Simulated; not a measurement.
Records of electronic-structure calculations.

```cif
data_pt16s
_symmetry_space_group_name_H-M 'P 1'
_symmetry_Int_Tables_number 1
_cell_length_a 5.5437
_cell_length_b 5.5437
_cell_length_c 24.3628
_cell_angle_alpha 90.000
_cell_angle_beta 90.000
_cell_angle_gamma 90.000
_cell_volume 748.74
loop_
_atom_site_label
_atom_site_type_symbol
_atom_site_fract_x
_atom_site_fract_y
_atom_site_fract_z
_atom_site_occupancy
Pt1 Pt 0.25000 0.25000 0.34889 1
Pt2 Pt 0.25000 0.75000 0.34889 1
Pt3 Pt 0.75000 0.25000 0.34889 1
Pt4 Pt 0.75000 0.75000 0.34889 1
Pt5 Pt 0.00000 0.00000 0.42934 1
Pt6 Pt 0.00000 0.50000 0.42934 1
Pt7 Pt 0.50000 0.00000 0.42934 1
Pt8 Pt 0.50000 0.50000 0.42934 1
Pt9 Pt 0.25000 0.25000 0.50838 1
Pt10 Pt 0.25000 0.75000 0.51007 1
Pt11 Pt 0.75000 0.25000 0.51007 1
Pt12 Pt 0.75000 0.75000 0.51369 1
Pt13 Pt 0.99645 0.99645 0.59359 1
Pt14 Pt 0.99645 0.50355 0.59359 1
Pt15 Pt 0.50355 0.99645 0.59359 1
Pt16 Pt 0.50355 0.50355 0.59359 1
S17 S 0.25000 0.25000 0.64545 1
_calc_subject 'Simulated STM of Pt(100)-p(2x2)-S, hollow site'
_calc_method 'plane-wave DFT, PBE-D3(BJ), built-in PAW; Tersoff-Hamann images (and 1 further level or step)'
_calc_program 'unnamed code'
_calc_settings_of_one_run 'cutoff 420 eV, 12×12×1 k-mesh, Fermi-Dirac occupations, smearing width 0.05 eV, surface Pt(100)-p(2x2)-S, hollow site, biases (-0.2, -0.7, -1.5, 0.2, 0.7, 1.5) V, heights (2.5, 4) Å, PAW set soft 2'
_calc_cost '4 runs, 5.4 min in all on 8 threads of Arm Neoverse V2, shared host (the runs of this entry)'
_calc_notes 'The program’s warnings: xc potential rough in thin density. The in-plane cell was held at the value typed in, not relaxed. Spin-orbit coupling is left out, which matters for the bands of elements this heavy.'
_calc_work_function '5.30 eV'
_calc_filled_states_sample_bias_minus_0p2_v_setpoint_the_mean_density_at_2p5_a 'corrugation 1.1 Å, highest over S'
_calc_filled_states_sample_bias_minus_0p2_v_setpoint_the_mean_density_at_4_a 'corrugation 0.71 Å, highest over S'
_calc_filled_states_sample_bias_minus_0p7_v_setpoint_the_mean_density_at_2p5_a 'corrugation 1.0 Å, highest over S'
_calc_filled_states_sample_bias_minus_0p7_v_setpoint_the_mean_density_at_4_a 'corrugation 0.66 Å, highest over S'
_calc_filled_states_sample_bias_minus_1p5_v_setpoint_the_mean_density_at_2p5_a 'corrugation 1.0 Å, highest over S'
_calc_filled_states_sample_bias_minus_1p5_v_setpoint_the_mean_density_at_4_a 'corrugation 0.64 Å, highest over S'
_calc_empty_states_sample_bias_plus_0p2_v_setpoint_the_mean_density_at_2p5_a 'corrugation 1.1 Å, highest over S'
_calc_empty_states_sample_bias_plus_0p2_v_setpoint_the_mean_density_at_4_a 'corrugation 0.61 Å, highest over S'
_calc_empty_states_sample_bias_plus_0p7_v_setpoint_the_mean_density_at_2p5_a 'corrugation 1.1 Å, highest over S'
_calc_empty_states_sample_bias_plus_0p7_v_setpoint_the_mean_density_at_4_a 'corrugation 0.68 Å, highest over S'
_calc_empty_states_sample_bias_plus_1p5_v_setpoint_the_mean_density_at_2p5_a 'corrugation 0.99 Å, highest over S'
_calc_empty_states_sample_bias_plus_1p5_v_setpoint_the_mean_density_at_4_a 'corrugation 0.49 Å, highest over S'
```

[Logs are printed without paths, hosts, clocks, repeated set-up lines and the standing remarks that a program may print on its own settings, such as how far it seeks lower states.]

[Hosts, paths, dates, database ids (printed as entryN), source tags and the programs' standing remarks are cut or masked in the printed files.]
